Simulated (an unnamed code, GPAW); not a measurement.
# Work function of a 11-layer slab of Au(110) at several levels

Wanted: work functions and dipole of a 11-layer slab of Au(110), with the cost of each level.

Method: unnamed-code plane waves; slab in vacuum with a dipole correction, relaxation; PAW set soft_1, in the first sound run; inputs show where later runs differ, in GPAW 26.7.0 and the unnamed code.

## Step 1: The structure

The cell holds 11 atoms: 11 Au. Cell: a = 4.080 Å, b = 2.885 Å, c = 32.425 Å, α = 90.0°, β = 90.0°, γ = 90.0°. Vacuum lies along c.

## Step 2: Relaxing the atoms

Forces are removed first; all later runs use this geometry. The lowest 5 atoms are held at bulk positions and keep their forces.

File input.yaml:

```yaml
crystal:
  lattice:
    - [4.08, 0.0, 0.0]
    - [0.0, 2.8849956672, 0.0]
    - [0.0, 0.0, 32.4249783362]
  atoms:
    - { symbol: Au, position: [0.0, 0.0, 0.2775637938] }
    - { symbol: Au, position: [0.5, 0.5, 0.322051035] }
    - { symbol: Au, position: [0.0, 0.0, 0.3665382763] }
    - { symbol: Au, position: [0.5, 0.5, 0.4110255175] }
    - { symbol: Au, position: [0.0, 0.0, 0.4555127588] }
    - { symbol: Au, position: [0.5, 0.5, 0.5] }
    - { symbol: Au, position: [0.0, 0.0, 0.5444872412] }
    - { symbol: Au, position: [0.5, 0.5, 0.5889744825] }
    - { symbol: Au, position: [0.0, 0.0, 0.6334617237] }
    - { symbol: Au, position: [0.5, 0.5, 0.677948965] }
    - { symbol: Au, position: [0.0, 0.0, 0.7224362062] }
kpoints:
  mp_grid: { grid: [8, 11, 1] }
hamiltonian:
  xc: pbe
  pseudopotentials: { kind: paw, paw: { folder: soft_1 } }
scf:
  occupations: { method: fermi_dirac, width: 0.1 }
efield:
  axis: 3
  dipole_correction: true
  ramp_width: 0.05
relax:
  f_tol: 0.02
  max_steps: 60
  constraints: [{ sites: [0, 1, 2, 3, 4] }]
output:
  write_potential: true
  write_density: true
  volumetric_format: npy
```

The run is started by

```console
dft run input.yaml --threads 4 --pin off --max-ram 8192MiB --backend cpu --events-out ev --progress --plain --runs-dir out
```

Numbers of over 12 decimals in the logs are rounded to 6 here.

The program printed:

```text
Engine: dft, aarch64-unknown-linux-gnu
Pseudopotentials: kind: paw
Pseudopotential: Au, paw, valence charge 19, recommended cutoff 420 eV (normal), soft_1/Au.paw
Functional definition: PBE
  parameter kappa = 0.804
  parameter beta = 0.066725
  exchange = pbe_x(kappa = kappa, mu = beta*pi^2/3)
  correlation = pbe_c(beta = beta)
Crystal: 11 atoms, lattice volume = 381.667 Å³
Basis set: ecut = 420 eV, 7473 PW (Γ), exchange–correlation on 60×40×450 points (8 copies of the dense FFT grid, shifted against one another)
Bands: 126, of which v1, the nominal top of the filled ones, is band 105 counted from 1 (104 counted from 0)
Symmetry: 4 space group operations
k-points: 30 of 88
Non-local potential: Au, projectors of the file, l = 0: 3, l = 1: 2, l = 2: 2, l = 3: 1
PAW form: soft (Blöchl's): semilocal exchange-correlation on the pseudo side does not see the compensation charge
PAW one-centre angular grid: Au, 590 points (default); XC on 64 Gauss nodes
Initial density: superposition of atomic densities (neutral atoms: chi_scale 0, normalization atom)
Initial wavefunctions: pseudopotential atomic-orbital guess
Functional: x = pbe(κ = 0.804, μ = 0.219515), c = pbe(β = 0.066725)
SCF iter   1: F=—  HF=-144664.508657 eV  |F-HF|=—  |Δ(HF+E_count)|=         —  Δρ=4.64e-2  dr2=1.13e1  ethr=3.10e-3  p=0.000 e·Å  D=3.27e-14 V/Å  ΔV_dip=-0.00 eV  dr2_dipole=1.43e-7  V_vac-E_F(+/−)=4.10/4.10 eV  ⟨swp⟩=6.5  Hψ=14688  notcnv=0  defer=127
efield: sawtooth ramp at fractional position 0.9750 (placed from the atoms, in the widest stretch of the axis that holds none; the zero of the levels goes with the place), width 0.0500; the density the first Hamiltonian is built on has a dipole p = 0.000 e·Å; the dipole correction subtracts the counter field D = 3.27e-14 V/Å, which shifts the + side's vacuum level by -0.00 eV against the − side's; the planar-averaged density in the ramp window peaks in size at 2.2e-6 e/Å³
preconditioner: auto → LDOS  [metal: Δε(μ)=0.023 eV  Ē_g=8.977 eV  σ=0.100 eV  W_gap=0.06  n_scr=84 (ndim 8)  ℏωp=20.9 eV  f_vac=0.479  D(μ)=2.71/eV (n_scr^D=10)  β→1.0]
SCF iter   2: F=—  HF=-144665.077945 eV  |F-HF|=—  |Δ(HF+E_count)|=   5.69e-1  Δρ=5.12e-2  dr2=9.53e0  ethr=3.10e-3  p=0.000 e·Å  D=6.05e-6 V/Å  ΔV_dip=-0.00 eV  dr2_dipole=5.23e-8  V_vac-E_F(+/−)=5.10/5.10 eV  ⟨swp⟩=3.1  Hψ=9177  notcnv=0  defer=288
SCF iter   3: F=—  HF=-144661.831957 eV  |F-HF|=—  |Δ(HF+E_count)|=    3.25e0  Δρ=2.37e-3  dr2=2.05e-2  ethr=3.10e-3  p=0.000 e·Å  D=5.92e-6 V/Å  ΔV_dip=-0.00 eV  dr2_dipole=4.64e-8  V_vac-E_F(+/−)=4.95/4.95 eV  ⟨swp⟩=2.4  Hψ=7311  notcnv=0  defer=303
SCF iter   4: F=—  HF=-144661.826089 eV  |F-HF|=—  |Δ(HF+E_count)|=   5.87e-3  Δρ=9.79e-4  dr2=8.20e-3  ethr=9.79e-6  p=-0.000 e·Å  D=-2.64e-7 V/Å  ΔV_dip=0.00 eV  dr2_dipole=4.56e-11  V_vac-E_F(+/−)=4.91/4.91 eV  ⟨swp⟩=3.0  Hψ=8625  notcnv=0  defer=291
SCF iter   5: F=—  HF=-144661.824985 eV  |F-HF|=—  |Δ(HF+E_count)|=   1.10e-3  Δρ=4.21e-4  dr2=5.94e-4  ethr=3.92e-6  p=0.000 e·Å  D=7.92e-7 V/Å  ΔV_dip=-0.00 eV  dr2_dipole=1.25e-10  V_vac-E_F(+/−)=4.94/4.94 eV  ⟨swp⟩=2.2  Hψ=5528  notcnv=0  defer=291
SCF iter   6: F=—  HF=-144661.825094 eV  |F-HF|=—  |Δ(HF+E_count)|=   1.10e-4  Δρ=1.14e-4  dr2=3.51e-5  ethr=2.84e-7  p=0.000 e·Å  D=1.74e-7 V/Å  ΔV_dip=-0.00 eV  dr2_dipole=1.05e-12  V_vac-E_F(+/−)=4.93/4.93 eV  ⟨swp⟩=3.2  Hψ=6598  notcnv=0  defer=291
SCF iter   7: F=-144661.825115 eV  HF=-144661.825117 eV  |F-HF|=2.47e-6  |Δ(HF+E_count)|=   2.29e-5  Δρ=2.58e-5  dr2=4.75e-6  ethr=4.78e-9  p=-0.000 e·Å  D=-1.85e-8 V/Å  ΔV_dip=0.00 eV  dr2_dipole=1.37e-13  V_vac-E_F(+/−)=4.93/4.93 eV  ⟨swp⟩=12.3  Hψ=35568  notcnv=0
SCF 1 converged in 7 iterations: F = -144661.825115 eV  dr2 = 4.75e-6
  greatest PAW one-centre occupation: 1.000 electrons in one spin orbital (limit 2), on the Au atom at site 1 (counted from 0), in its partial waves of l = 0
relax step   1: F+E_penalty+E_count = -144661.82511481 eV  Δ(F+E_penalty+E_count) = +0.000e0 eV  max|allowed force component| = 6.501e-1 eV/Å  Δτ_max = 0.0000 Å  (7 SCF iters, dr2 threshold 1.00e-5 eV, accepted)
Initial density: handed on by an earlier stage of this run
Initial wavefunctions: those handed on with the density
iter 1 solved again at ethr=4.85e-5 eV; its pass at ethr=3.10e-3 eV (dr2=1.01e-1 eV) is discarded
SCF iter   1: F=—  HF=-144661.926218 eV  |F-HF|=—  |Δ(HF+E_count)|=         —  Δρ=4.32e-3  dr2=9.32e-2  ethr=4.85e-5  p=-0.000 e·Å  D=-7.55e-7 V/Å  ΔV_dip=0.00 eV  dr2_dipole=4.54e-4  V_vac-E_F(+/−)=4.95/4.95 eV  ⟨swp⟩=2.1  Hψ=14739  notcnv=0  defer=286
efield: sawtooth ramp at fractional position 0.9750 (handed on by an earlier solve), width 0.0500; the density the first Hamiltonian is built on has a dipole p = -0.000 e·Å; the dipole correction subtracts the counter field D = -7.55e-7 V/Å, which shifts the + side's vacuum level by +0.00 eV against the − side's; the planar-averaged density in the ramp window peaks in size at 3.7e-6 e/Å³
preconditioner: auto → LDOS  [metal: Δε(μ)=0.034 eV  Ē_g=9.406 eV  σ=0.100 eV  W_gap=0.08  n_scr=84 (ndim 8)  ℏωp=20.9 eV  f_vac=0.473  D(μ)=2.60/eV (n_scr^D=10)  β→1.0]
SCF iter   2: F=—  HF=-144661.925385 eV  |F-HF|=—  |Δ(HF+E_count)|=   8.33e-4  Δρ=2.71e-3  dr2=9.52e-2  ethr=4.46e-5  p=0.005 e·Å  D=2.22e-3 V/Å  ΔV_dip=-0.07 eV  dr2_dipole=9.27e-3  V_vac-E_F(+/−)=4.86/4.93 eV  ⟨swp⟩=2.1  Hψ=6106  notcnv=0  defer=286
SCF iter   3: F=—  HF=-144661.908433 eV  |F-HF|=—  |Δ(HF+E_count)|=   1.70e-2  Δρ=5.08e-4  dr2=1.43e-3  ethr=4.46e-5  p=-0.001 e·Å  D=-5.25e-4 V/Å  ΔV_dip=0.02 eV  dr2_dipole=1.95e-4  V_vac-E_F(+/−)=4.95/4.93 eV  ⟨swp⟩=2.0  Hψ=5775  notcnv=0  defer=286
SCF iter   4: F=—  HF=-144661.908210 eV  |F-HF|=—  |Δ(HF+E_count)|=   2.24e-4  Δρ=2.69e-4  dr2=4.10e-4  ethr=6.85e-7  p=-0.000 e·Å  D=-1.96e-4 V/Å  ΔV_dip=0.01 eV  dr2_dipole=7.83e-6  V_vac-E_F(+/−)=4.94/4.93 eV  ⟨swp⟩=2.9  Hψ=7629  notcnv=0  defer=288
SCF iter   5: F=-144661.908091 eV  HF=-144661.908112 eV  |F-HF|=2.14e-5  |Δ(HF+E_count)|=   9.76e-5  Δρ=6.87e-5  dr2=2.63e-5  ethr=1.26e-8  p=-0.001 e·Å  D=-3.67e-4 V/Å  ΔV_dip=0.01 eV  dr2_dipole=3.94e-7  V_vac-E_F(+/−)=4.94/4.93 eV  ⟨swp⟩=11.8  Hψ=35194  notcnv=0
SCF 2 converged in 5 iterations: F = -144661.908091 eV  dr2 = 2.63e-5
  greatest PAW one-centre occupation: 1.000 electrons in one spin orbital (limit 2), on the Au atom at site 9 (counted from 0), in its partial waves of l = 0
[...]
SCF iter   7: F=-144661.958861 eV  HF=-144661.958861 eV  |F-HF|=6.69e-8  |Δ(HF+E_count)|=   2.79e-7  Δρ=6.76e-6  dr2=2.45e-7  ethr=8.40e-10  p=-0.002 e·Å  D=-7.87e-4 V/Å  ΔV_dip=0.03 eV  dr2_dipole=1.34e-8  V_vac-E_F(+/−)=4.97/4.94 eV  ⟨swp⟩=11.7  Hψ=29233  notcnv=0
SCF 3 converged in 7 iterations: F = -144661.958861 eV  dr2 = 2.45e-7
  greatest PAW one-centre occupation: 1.000 electrons in one spin orbital (limit 2), on the Au atom at site 7 (counted from 0), in its partial waves of l = 0
relax step   3: F+E_penalty+E_count = -144661.95886099 eV  Δ(F+E_penalty+E_count) = -5.077e-2 eV  max|allowed force component| = 7.064e-2 eV/Å  Δτ_max = 0.1932 Å  (7 SCF iters, dr2 threshold 1.76e-6 eV, accepted)
SCF iter   1: F=—  HF=-144661.965307 eV  |F-HF|=—  |Δ(HF+E_count)|=         —  Δρ=1.78e-3  dr2=1.42e-2  ethr=7.78e-5  p=-0.002 e·Å  D=-7.87e-4 V/Å  ΔV_dip=0.03 eV  dr2_dipole=3.09e-5  V_vac-E_F(+/−)=4.98/4.95 eV  ⟨swp⟩=4.9  Hψ=9270  notcnv=0  defer=291
efield: sawtooth ramp at fractional position 0.9750 (handed on by an earlier solve), width 0.0500; the density the first Hamiltonian is built on has a dipole p = -0.002 e·Å; the dipole correction subtracts the counter field D = -7.87e-4 V/Å, which shifts the + side's vacuum level by +0.03 eV against the − side's; the planar-averaged density in the ramp window peaks in size at 4.0e-6 e/Å³
preconditioner: auto → LDOS  [metal: Δε(μ)=0.030 eV  Ē_g=9.294 eV  σ=0.100 eV  W_gap=0.07  n_scr=84 (ndim 8)  ℏωp=20.9 eV  f_vac=0.465  D(μ)=2.70/eV (n_scr^D=10)  β→1.0]
SCF iter   2: F=—  HF=-144661.965327 eV  |F-HF|=—  |Δ(HF+E_count)|=   2.02e-5  Δρ=1.32e-3  dr2=1.83e-2  ethr=6.78e-6  p=0.002 e·Å  D=8.19e-4 V/Å  ΔV_dip=-0.03 eV  dr2_dipole=3.79e-3  V_vac-E_F(+/−)=4.92/4.95 eV  ⟨swp⟩=2.8  Hψ=7163  notcnv=0  defer=287
SCF iter   3: F=—  HF=-144661.961964 eV  |F-HF|=—  |Δ(HF+E_count)|=   3.36e-3  Δρ=2.81e-4  dr2=7.16e-4  ethr=6.78e-6  p=-0.002 e·Å  D=-1.10e-3 V/Å  ΔV_dip=0.04 eV  dr2_dipole=1.51e-4  V_vac-E_F(+/−)=4.98/4.95 eV  ⟨swp⟩=2.0  Hψ=5694  notcnv=0  defer=287
SCF iter   4: F=—  HF=-144661.961906 eV  |F-HF|=—  |Δ(HF+E_count)|=   5.79e-5  Δρ=1.84e-4  dr2=2.00e-4  ethr=3.43e-7  p=-0.002 e·Å  D=-7.53e-4 V/Å  ΔV_dip=0.02 eV  dr2_dipole=4.89e-6  V_vac-E_F(+/−)=4.97/4.95 eV  ⟨swp⟩=3.0  Hψ=7568  notcnv=0  defer=287
SCF iter   5: F=—  HF=-144661.961860 eV  |F-HF|=—  |Δ(HF+E_count)|=   4.64e-5  Δρ=7.11e-5  dr2=2.96e-5  ethr=9.57e-8  p=-0.002 e·Å  D=-8.91e-4 V/Å  ΔV_dip=0.03 eV  dr2_dipole=9.90e-8  V_vac-E_F(+/−)=4.98/4.95 eV  ⟨swp⟩=2.0  Hψ=5442  notcnv=0  defer=287
SCF iter   6: F=—  HF=-144661.961744 eV  |F-HF|=—  |Δ(HF+E_count)|=   1.16e-4  Δρ=1.76e-5  dr2=2.37e-6  ethr=1.42e-8  p=-0.002 e·Å  D=-9.53e-4 V/Å  ΔV_dip=0.03 eV  dr2_dipole=1.10e-8  V_vac-E_F(+/−)=4.98/4.95 eV  ⟨swp⟩=2.0  Hψ=6486  notcnv=0  defer=287
SCF iter   7: F=—  HF=-144661.961744 eV  |F-HF|=—  |Δ(HF+E_count)|=   5.67e-7  Δρ=4.53e-6  dr2=1.14e-7  ethr=1.13e-9  p=-0.002 e·Å  D=-9.69e-4 V/Å  ΔV_dip=0.03 eV  dr2_dipole=7.44e-12  V_vac-E_F(+/−)=4.98/4.95 eV  ⟨swp⟩=2.1  Hψ=5503  notcnv=0  defer=287
SCF iter   8: F=-144661.961744 eV  HF=-144661.961744 eV  |F-HF|=2.50e-9  |Δ(HF+E_count)|=   2.44e-9  Δρ=1.16e-6  dr2=7.05e-9  ethr=4.78e-11  p=-0.002 e·Å  D=-9.69e-4 V/Å  ΔV_dip=0.03 eV  dr2_dipole=1.50e-12  V_vac-E_F(+/−)=4.98/4.95 eV  ⟨swp⟩=10.4  Hψ=26452  notcnv=0
SCF 4 converged in 8 iterations: F = -144661.961744 eV  dr2 = 7.05e-9
relax step   4: F+E_penalty+E_count = -144661.96174362 eV  Δ(F+E_penalty+E_count) = -2.883e-3 eV  max|allowed force component| = 6.972e-3 eV/Å  Δτ_max = 0.0614 Å  (8 SCF iters, accepted)
NSCF: frozen V_eff on 30 k-points
the band table was solved once a step of the walk had ended and its energy, with any forces and stress, was formed, with the checks that follow a solve (19521 applications of the Hamiltonian). They found nothing against the state; the energy, forces and stress were not computed again (output.eigenvalues in the input reference)
WARN: The output density's exchange-correlation potential varies sharply where the density is thin. Do not read a vacuum level from v_tot or v_xc, or from such a field of the output density. On a cell that repeats whose density bears no net charge and no dipole along the vacuum's axis use v_es (v_loc + v_h of the components); under efield.dipole_correction with no amplitude use v_es + v_field, which holds any externa [...]
SCF converged after 8 iterations
Free energy (F): -144661.961744 eV
Harris-Foulkes:  -144661.961744 eV  (|F-HF|=2.50e-9)
Internal energy: -144661.869867 eV  (E = F + TS)
E sigma→0 (E₀):  -144661.915805 eV
Entropy (-TS):   -0.091876 eV (-8.352 meV/atom)
Fermi energy:    7.516870 eV
Dipole field:    D = -0.000970 V/Å  (p = -0.002047 e·Å, saw-weighted, corrected)
Work function:   Φ+ = 4.9776 eV   Φ− = 4.9461 eV
Levels:          The Fermi level and band energies are counted from a zero that moves with the ramp; work functions are not
--- Per-component energies (eV) ---
  E_band       = -4961.616736
  E_kinetic    = 6354.849151
  E_local      = -465975.911588  (includes V_loc(G=0)·N_el)
  E_nonlocal   = 1079.544758
  E_hartree    = 230405.715979
  E_xc         = -2364.481732
  E_vxc        = -2870.708324  (∫ρ·V_xc dr)
  E_paw        = -107049.307467  (= ΣΔE_a)
  E_vpaw       = -4360.866938  (= ΣTr[D̂ρ^β])
  E_aug_tail   = 0.018418  (compensation charges beyond the density's cutoff)
  E_efield     = 0.000001  (sawtooth field / dipole correction)
  E_vefield    = 0.029006  (∫n·V_field dr)
  E_ewald      = 192887.702612
  E_smearing   = -0.091876  (= −TS)
  E_closure    = -0.000000  (closes the sum)
  Σ components = -144661.961744   (vs F -144661.961744, Δ=0.00e0)
--- Forces (eV/Å), atoms counted from 1 ---
  atom   1  Au     0.00000000    -0.00000000    -0.01441442
  atom   2  Au     0.00000000    -0.00000000    -0.66283085
  atom   3  Au     0.00000000     0.00000000     0.00273307
  atom   4  Au     0.00000000     0.00000000     0.21229981
  atom   5  Au     0.00000000     0.00000000     0.44191685
  atom   6  Au     0.00000000     0.00000000     0.00184099
  atom   7  Au     0.00000000     0.00000000     0.00232072
  atom   8  Au     0.00000000     0.00000000     0.00454055
  atom   9  Au     0.00000000     0.00000000     0.00697218
  atom  10  Au     0.00000000     0.00000000     0.00227153
  atom  11  Au     0.00000000     0.00000000     0.00239841
  max |Σ_I F_I| component: 4.88e-5 eV/Å
--- Band table (eV; the first three rows and the last of 30) ---
  k-point 0: bands = [... 101 lower, 5.7184, 5.9008, 5.9549, 6.4303, 7.4073, 8.7076, 9.2688, 10.1620, ... 17 higher]
  k-point 1: bands = [... 101 lower, 5.7503, 5.8374, 5.9403, 6.5110, 7.5582, 8.9073, 9.8781, 10.3704, ... 17 higher]
  k-point 2: bands = [... 101 lower, 5.8110, 5.8496, 5.9386, 6.7469, 7.9817, 9.4399, 10.9169, 11.2500, ... 17 higher]
  k-point 29: bands = [... 101 lower, 8.0883, 8.2346, 9.1725, 9.3569, 9.9973, 10.3036, 10.6804, 10.9724, ... 17 higher]
--- Relaxed structure (4 steps of the walk, 4 accepted, 0 SCFs on fresh bases) ---
  F+E_penalty+E_count = -144661.96174362 eV   max|allowed force component| = 6.972e-3 eV/Å
  atoms:
    - { symbol: Au, position: [0.0, 0.0, 0.2775637938] }
    - { symbol: Au, position: [0.5, 0.500000, 0.322051] }
    - { symbol: Au, position: [0.0, 0.0, 0.366538] }
    - { symbol: Au, position: [0.5, 0.500000, 0.411026] }
    - { symbol: Au, position: [0.0, 0.0, 0.455513] }
    - { symbol: Au, position: [0.5, 0.500000, 0.503150] }
    - { symbol: Au, position: [0.0, 3.059056697070813e-18, 0.549390] }
    - { symbol: Au, position: [0.5, 0.500000, 0.596485] }
    - { symbol: Au, position: [0.0, 5.515820885353946e-18, 0.642303] }
    - { symbol: Au, position: [0.5, 0.500000, 0.691309] }
    - { symbol: Au, position: [0.0, 6.709407912419351e-18, 0.733190] }
```

Elapsed: 5.4 min, on 4 threads of Arm Neoverse N1, shared host; peak memory 1.7 GiB.

The steps of the relaxation:

```tsv
step	energy less that of the first step (eV)	largest force component (eV/Å)
1	0.0000	0.6501
2	-0.0830	0.1676
3	-0.1337	0.0706
4	-0.1366	0.0070
```

Forces are held to the 4 operations that the run works with; a distortion that breaks them can't arise in this run.

The atoms that moved most (Å):

```tsv
atom	dx	dy	dz	length
Au10	0.000	0.000	0.433	0.433
Au11	0.000	0.000	0.349	0.349
Au9	0.000	0.000	0.287	0.287
Au8	0.000	0.000	0.244	0.244
Au7	0.000	0.000	0.159	0.159
Au6	0.000	0.000	0.102	0.102
```

The relaxed structure:

```
Au
1.0
     4.08000    0.00000    0.00000
     0.00000    2.88500    0.00000
     0.00000    0.00000   32.42498
Au
11
Direct
  0.00000 0.00000 0.27756
  0.50000 0.50000 0.32205
  0.00000 0.00000 0.36654
  0.50000 0.50000 0.41103
  0.00000 0.00000 0.45551
  0.50000 0.50000 0.50315
  0.00000 0.00000 0.54939
  0.50000 0.50000 0.59649
  0.00000 0.00000 0.64230
  0.50000 0.50000 0.69131
  0.00000 0.00000 0.73319
```

Numbers from this step:

```
free energy             : -144661.9617 eV
smearing term TS        : 0.09188 eV
symmetry operations     : 4
upper work function     : 4.978 eV
lower work function     : 4.946 eV
dipole along the normal : -0.002047 e·Å
dipole field            : -9.70e-4 V/Å
vacuum level above      : 12.49 eV
vacuum level below      : 12.46 eV
```

The electrostatic potential energy of an electron (with the applied field's), less the Fermi level, planar mean oscillates, so the rows of the table below give means over windows of 1.44 Å about each position, cut where the curve ends. Its maxima inside the range that stand out by 2 % of the span (Å: eV): 9.7: -7.15, 11.1: -7.57, 12.5: -7.61, 14.1: -7.59, 15.6: -5.93, 17.0: -6.62, 18.6: -6.15, 20.0: -6.78, 21.6: -5.18, 23.2: -8.37. Its minima: 9.1: -8.63, 10.5: -9.31, 11.8: -9.44, 13.3: -9.45, 14.7: -9.29, 16.3: -9.15, 17.9: -9.13, 19.3: -9.17, 20.8: -9.05, 22.5: -9.24, 23.6: -8.84.

The electrostatic potential energy of an electron (with the applied field's), less the Fermi level, planar mean by z; means over each step:

```tsv
z (Å)	electrostatic potential energy of an electron (with the applied field's), less the Fermi level, planar mean (eV)
0.72	4.95
2.16	4.95
3.60	4.95
5.04	4.94
6.48	4.88
7.92	1.35
9.36	-7.76
10.80	-8.42
12.24	-8.52
13.68	-8.51
15.12	-7.75
16.56	-7.92
18.00	-7.83
19.44	-7.97
20.88	-7.67
22.32	-7.93
23.76	-7.26
25.20	3.48
26.64	4.95
28.08	4.98
29.52	4.98
30.96	4.98
```

The valence density, planar mean oscillates, so the rows of the table below give means over windows of 1.44 Å about each position, cut where the curve ends. Its maxima inside the range that stand out by 2 % of the span (Å: e/Å³): 9.1: 1.47, 10.4: 1.50, 11.8: 1.51, 13.3: 1.50, 14.7: 1.50, 16.3: 1.50, 17.9: 1.50, 19.3: 1.51, 20.8: 1.49, 22.5: 1.51, 23.8: 1.50. Its minima: 9.7: 0.726, 11.1: 0.725, 12.5: 0.726, 14.0: 0.726, 15.6: 0.581, 17.0: 0.647, 18.6: 0.600, 20.0: 0.661, 21.6: 0.532, 23.1: 0.834.

Valence density, planar mean against z; means over each step:

```tsv
z (Å)	valence density, planar mean (e/Å³)
5.04	5.5e-5
6.48	0.00274
7.92	0.239
9.36	1.10
10.80	1.12
12.24	1.12
13.68	1.12
15.12	1.06
16.56	1.08
18.00	1.08
19.44	1.09
20.88	1.08
22.32	1.10
23.76	1.08
25.20	0.0766
26.64	0.00105
28.08	2.1e-5
```

The relaxation lowered the energy of the cell by 0.137 eV.

(Continued in part 2 of 3.)

[Logs are printed without paths, hosts, clocks, repeated set-up lines and the standing remarks that a program may print on its own settings, such as how far it seeks lower states.]

[Hosts, paths, dates, database ids (printed as entryN), source tags and the programs' standing remarks are cut or masked in the printed files.]
